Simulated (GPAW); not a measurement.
# 1T-SbSBr monolayer: work function by functional and basis, part 2 of 2

How far do functional and basis move the work function of 1T-SbSBr monolayer? Where a layer proves gapped, the work function hangs on where the smearing puts the Fermi level, and the band edges take its place.

GPAW 26.7.0; GPAW, PAW setups; layer in a repeated cell with vacuum, relaxation of atoms and in-plane cell (the session's first sound run).

So far, upper work function (eV): step 3 (plane waves, PBE) 5.41; step 4 (LDA) 5.69; step 5 (revPBE) 5.30.

## 6. Self-consistent run: xc = "RPBE"

Level of this step: GPAW, PAW setups; slab in vacuum (GPAW).

The same geometry under RPBE, to see how far the functional moves the levels against the vacuum.

File run.py:

```python
import json
import numpy as np
from ase import Atoms
from gpaw import GPAW, PW

slab = Atoms(
    ['Br', 'Sb', 'S'],
    positions=[
        [1.99355, 1.15097, 7.00000],
        [0.00000, -0.00000, 8.93299],
        [-0.00000, 2.30195, 10.31242]],
    cell=[[3.98708, -0.0, 0.0], [-1.99355, 3.45292, 0.0], [0.0, 0.0, 17.3124]],
    pbc=[True, True, False])

slab.calc = GPAW(mode=PW(400), xc='RPBE', kpts={'size': (9, 9, 1), 'gamma': True},
                 occupations={'name': 'fermi-dirac', 'width': 0.05}, nbands='160%',
                 convergence={'density': 1e-05}, maxiter=200,
                 poissonsolver={'dipolelayer': 'xy'},
                 symmetry={'tolerance': 1e-3}, txt='slab.txt')
result = {}
energy = slab.get_potential_energy()
fermi = slab.calc.get_fermi_level()
v = slab.calc.get_electrostatic_potential().mean((0, 1)) - fermi
n = slab.calc.get_pseudo_density().mean((0, 1))
L = slab.cell[2, 2]
z = np.arange(len(v)) * L / len(v)
low, high = slab.positions[:, 2].min(), slab.positions[:, 2].max()
below, above = np.interp([low - 4.8, high + 4.8], z, v)
slopes = [np.interp(x, z, np.gradient(v, z)) for x in (low - 4.8, high + 4.8)]
eps = np.array([[slab.calc.get_eigenvalues(k, s) for k in range(len(slab.calc.get_ibz_k_points()))]
                for s in range(slab.calc.get_number_of_spins())]) - fermi
top, bottom = eps[eps < 0].max(), eps[eps > 0].min()
dipole = slab.get_dipole_moment()[2]
print(f'energy {energy:.4f} eV, Fermi level {fermi:.4f} eV, dipole {dipole:.5f} e A')
print(f'potential 4.8 A off the faces, from the Fermi level: lower {below:.4f} eV, upper {above:.4f} eV')
print(f'slope of the potential there: lower {slopes[0]:.5f}, upper {slopes[1]:.5f} eV/A')
print(f'nearest levels on the mesh: {top:.4f} and {bottom:.4f} eV')
print('magnetic moment', round(slab.get_magnetic_moment(), 3))
result.update(energy=energy, fermi=fermi, dipole=dipole, below=below, above=above, slopes=slopes, edges=[top, bottom],
              z=z.tolist(), v=v.tolist(), n=n.tolist(), positions=slab.positions.tolist(),
              forces=slab.get_forces(apply_constraint=False).tolist(), moments=slab.get_magnetic_moments().tolist())
json.dump(result, open('result.json', 'w'))
```

Command:

```bash
> OMP_NUM_THREADS=1 OPENBLAS_NUM_THREADS=1 python run.py
```

Output:

```text
energy -10.3551 eV, Fermi level -1.8595 eV, dipole 0.00798 e A
potential 4.8 A off the faces, from the Fermi level: lower 5.4021 eV, upper 5.2950 eV
slope of the potential there: lower -0.00004, upper 0.00006 eV/A
nearest levels on the mesh: -0.7661 and 0.6654 eV
magnetic moment 0.0
```

Wall time 7.3 s (1 thread of AMD EPYC 9R45 (Zen 5), shared host); peak memory 0.21 GiB.

This step gave:

```
dipole along the normal                    : 0.007982 e·Å
levels nearest the Fermi level on the mesh : -0.7661, 0.6654 eV from the Fermi level
upper work function                        : 5.295 eV
lower work function                        : 5.402 eV
upper ionisation energy                    : 6.061 eV
```

The highest filled level lies 0.766 eV under the Fermi level, so the ionisation energy from the upper face is 5.295 + 0.766 = 6.061 eV, against 6.144 eV in the base run.

## 7. OptPBE vdW: xc = "optPBE-vdW"

The same geometry under optPBE-vdW, to see how far the functional moves the levels against the vacuum (the van der Waals functionals take revPBE setups).

run.py: that of step 6 with these lines changed.

```diff
@@ -14,3 +14,3 @@
 
-slab.calc = GPAW(mode=PW(400), xc='RPBE', kpts={'size': (9, 9, 1), 'gamma': True},
+slab.calc = GPAW(mode=PW(400), xc='optPBE-vdW', kpts={'size': (9, 9, 1), 'gamma': True},
                  occupations={'name': 'fermi-dirac', 'width': 0.05}, nbands='160%',
```

Output:

```text
energy -43.9178 eV, Fermi level -2.1230 eV, dipole 0.00813 e A
potential 4.8 A off the faces, from the Fermi level: lower 5.7203 eV, upper 5.6113 eV
slope of the potential there: lower -0.00005, upper 0.00008 eV/A
nearest levels on the mesh: -0.7609 and 0.6606 eV
magnetic moment 0.0
```

Run time: 12 s. Hardware: 1 thread; peak memory 0.37 GiB.

This step gave:

| Quantity | Value |
| --- | --- |
| dipole along the normal | 0.008132 e·Å |
| levels nearest the Fermi level on the mesh | -0.7609, 0.6606 eV from the Fermi level |
| upper work function | 5.611 eV |
| lower work function | 5.720 eV |
| upper ionisation energy | 6.372 eV |

The highest filled level lies 0.761 eV under the Fermi level, so the ionisation energy from the upper face is 5.611 + 0.761 = 6.372 eV, against 6.144 eV in the base run.

## 8. Self-consistent run: xc = "vdW-DF2"

The same geometry under vdW-DF2, to see how far the functional moves the levels against the vacuum (the van der Waals functionals take revPBE setups).

run.py: that of step 7 with these lines changed.

```diff
@@ -14,3 +14,3 @@
 
-slab.calc = GPAW(mode=PW(400), xc='optPBE-vdW', kpts={'size': (9, 9, 1), 'gamma': True},
+slab.calc = GPAW(mode=PW(400), xc='vdW-DF2', kpts={'size': (9, 9, 1), 'gamma': True},
                  occupations={'name': 'fermi-dirac', 'width': 0.05}, nbands='160%',
```

Output:

```text
energy -208.1057 eV, Fermi level -2.2432 eV, dipole 0.00785 e A
potential 4.8 A off the faces, from the Fermi level: lower 5.8978 eV, upper 5.7925 eV
slope of the potential there: lower -0.00009, upper 0.00013 eV/A
nearest levels on the mesh: -0.7649 and 0.6640 eV
magnetic moment 0.0
```

Wall time 12 s (1 thread); peak memory 0.37 GiB.

This step gave:

- dipole along the normal: 0.007854 e·Å
- levels nearest the Fermi level on the mesh: -0.7649, 0.6640 eV from the Fermi level
- upper work function: 5.792 eV
- lower work function: 5.898 eV
- upper ionisation energy: 6.557 eV

The highest filled level lies 0.765 eV under the Fermi level, so the ionisation energy from the upper face is 5.792 + 0.765 = 6.557 eV, against 6.144 eV in the base run.

## 9. Real-space grid: mode = "fd"

A real-space grid is a second complete basis, so it checks the plane-wave result.

run.py: that of step 8 with these lines changed.

```diff
@@ -3,3 +3,3 @@
 from ase import Atoms
-from gpaw import GPAW, PW
+from gpaw import GPAW
 
@@ -14,3 +14,3 @@
 
-slab.calc = GPAW(mode=PW(400), xc='vdW-DF2', kpts={'size': (9, 9, 1), 'gamma': True},
+slab.calc = GPAW(mode='fd', h=0.18, xc='PBE', kpts={'size': (9, 9, 1), 'gamma': True},
                  occupations={'name': 'fermi-dirac', 'width': 0.05}, nbands='160%',
```

Output:

```text
energy -11.3064 eV, Fermi level -5.4665 eV, dipole 0.00813 e A
potential 4.8 A off the faces, from the Fermi level: lower 5.5209 eV, upper 5.4121 eV
slope of the potential there: lower -0.00003, upper 0.00005 eV/A
nearest levels on the mesh: -0.7297 and 0.6299 eV
magnetic moment 0.0
```

Wall time 39 s (1 thread); peak memory 0.47 GiB.

Numbers from this step:

```yaml
dipole_along_the_normal: 0.008131 e·Å
levels_nearest_the_fermi_level_on_the_mesh: -0.7297, 0.6299 eV from the Fermi level
upper_work_function: 5.412 eV
lower_work_function: 5.521 eV
upper_ionisation_energy: 6.142 eV
```

The highest filled level lies 0.730 eV under the Fermi level, so the ionisation energy from the upper face is 5.412 + 0.730 = 6.142 eV, against 6.144 eV in the base run.

## 10. Atomic orbitals: mode = "lcao"

Atom-centred orbitals end a few angstrom from the surface, which tests how much the density's tail matters.

run.py: that of step 9 with these lines changed.

```diff
@@ -14,4 +14,4 @@
 
-slab.calc = GPAW(mode='fd', h=0.18, xc='PBE', kpts={'size': (9, 9, 1), 'gamma': True},
-                 occupations={'name': 'fermi-dirac', 'width': 0.05}, nbands='160%',
+slab.calc = GPAW(mode='lcao', basis='dzp', h=0.18, xc='PBE', kpts={'size': (9, 9, 1), 'gamma': True},
+                 occupations={'name': 'fermi-dirac', 'width': 0.05}, nbands='120%',
                  convergence={'density': 1e-05}, maxiter=200,
```

Output:

```text
energy -10.2821 eV, Fermi level -5.2704 eV, dipole 0.00009 e A
potential 4.8 A off the faces, from the Fermi level: lower 5.2719 eV, upper 5.2688 eV
slope of the potential there: lower -0.00000, upper -0.00000 eV/A
nearest levels on the mesh: -0.7456 and 0.6457 eV
magnetic moment 0.0
```

Run time: 12 s. Hardware: 1 thread; peak memory 0.27 GiB.

This step gave:

```
dipole along the normal                    : 8.55e-5 e·Å
levels nearest the Fermi level on the mesh : -0.7456, 0.6457 eV from the Fermi level
upper work function                        : 5.269 eV
lower work function                        : 5.272 eV
upper ionisation energy                    : 6.014 eV
```

The electrostatic potential energy of an electron (without an applied field's), less the Fermi level, planar mean by z:

```
z (Å)  electrostatic potential energy of an electron (without an applied field's), less the Fermi level, planar mean (eV)
  0.0                                                                                                                5.27
  0.5                                                                                                                5.27
  1.0                                                                                                                5.27
  1.5                                                                                                                5.27
  2.0                                                                                                                5.27
  2.5                                                                                                                5.27
  3.0                                                                                                                5.27
  3.5                                                                                                                5.27
  4.0                                                                                                                5.27
  4.5                                                                                                                5.27
  5.0                                                                                                                5.25
  5.5                                                                                                                5.05
  6.0                                                                                                                3.78
  6.5                                                                                                               -1.96
  7.0                                                                                                               -10.1
  7.5                                                                                                               -3.53
  8.0                                                                                                               -1.20
  8.5                                                                                                               -8.64
  9.0                                                                                                               -15.3
  9.5                                                                                                               -7.62
 10.0                                                                                                               -8.34
 10.5                                                                                                               -8.72
 11.0                                                                                                                1.41
 11.5                                                                                                                4.52
 12.0                                                                                                                5.16
 12.5                                                                                                                5.26
 13.0                                                                                                                5.27
 13.5                                                                                                                5.27
 14.0                                                                                                                5.27
 14.5                                                                                                                5.27
 15.0                                                                                                                5.27
 15.5                                                                                                                5.27
 16.0                                                                                                                5.27
 16.5                                                                                                                5.27
 17.0                                                                                                                5.27
```

The highest filled level lies 0.746 eV under the Fermi level, so the ionisation energy from the upper face is 5.269 + 0.746 = 6.014 eV, against 6.144 eV in the base run.

## 11. The ladder

Times are for 1 thread of AMD EPYC 9R45 (Zen 5), shared host. Results by setting:

```csv
no.,run,upper ionisation energy (eV),time,memory (GiB)
1,pw,6.144,7.4 s,0.21
2,LDA,6.364,6.8 s,0.2
3,revPBE,6.056,7.3 s,0.21
4,RPBE,6.061,7.3 s,0.21
5,optPBE vdW,6.372,12 s,0.37
6,vdW DF2,6.557,12 s,0.37
7,fd,6.142,39 s,0.47
8,lcao,6.014,12 s,0.27
```

## 12. Side by side

Results and costs are gathered.

This step: comparison of work functions, dipole and cost (GPAW 26.7.0).

Ladder, by row:

```
      step  code  work function, upper (eV)  work function, lower (eV)  dipole (e Å)  wall time (s)  peak memory (GiB)  threads
        pw  GPAW                      5.413                      5.521         0.008           7.37               0.21        1
       LDA  GPAW                      5.693                      5.826      0.009939           6.79                0.2        1
    revPBE  GPAW                      5.298                      5.404      0.007948           7.33               0.21        1
      RPBE  GPAW                      5.295                      5.402      0.007982           7.34               0.21        1
optPBE-vdW  GPAW                      5.611                       5.72      0.008132          11.65               0.37        1
   vdW-DF2  GPAW                      5.792                      5.898      0.007854          11.55               0.37        1
        fd  GPAW                      5.412                      5.521      0.008131          39.07               0.47        1
      lcao  GPAW                      5.269                      5.272       8.55e-5          12.48               0.27        1
```

## 13. Results

```yaml
work_function_upper_and_lower_face_fermi_level_placed_in_the_gap_by_the_smearing: 5.413 and 5.521 eV
ionisation_energy_from_the_upper_face_highest_filled_level_on_the_mesh: 6.14 eV
electron_affinity_from_the_upper_face_lowest_empty_kohn_sham_level_on_the_mesh: 4.78 eV
dipole_along_the_normal: 0.00800 e Å
```

What this shows: With plane waves and PBE the ionisation energy from the upper face is 6.14 eV and the Kohn-Sham electron affinity 4.78 eV. The two faces differ by 0.11 eV, the step that the slab's dipole makes (e p/(ε0 A) gives 0.11 eV), so the dipole layer is needed. The levels nearest the Fermi level on the mesh lie 1.36 eV apart, so the slab is gapped there: the smearing puts the Fermi level inside the gap, and from either face the ionisation energy is the work function plus 0.73 eV. Both are Kohn-Sham levels on the mesh, and semilocal gaps are too small, so the affinity tends to come out too large and the ionisation energy too small. Work functions of a gapped slab move with the place of the Fermi level in the gap; over the runs without a planted fault the highest filled level on the mesh lies 6.01 (lcao) to 6.56 eV (vdW-DF2) under the upper vacuum level. With elements this heavy, spin-orbit coupling can move band edges by tenths of an eV. The relaxation of atoms and cell ran in a fully periodic cell without the dipole layer, so the atoms of this polar layer felt a small spurious field. The layer's cell and atoms come from the relaxation; spin-orbit coupling and temperature are left out.

[Logs are printed without paths, hosts, clocks, repeated set-up lines and the standing remarks that a program may print on its own settings, such as how far it seeks lower states.]

[Hosts, paths, dates, database ids (printed as entryN), source tags and the programs' standing remarks are cut or masked in the printed files.]
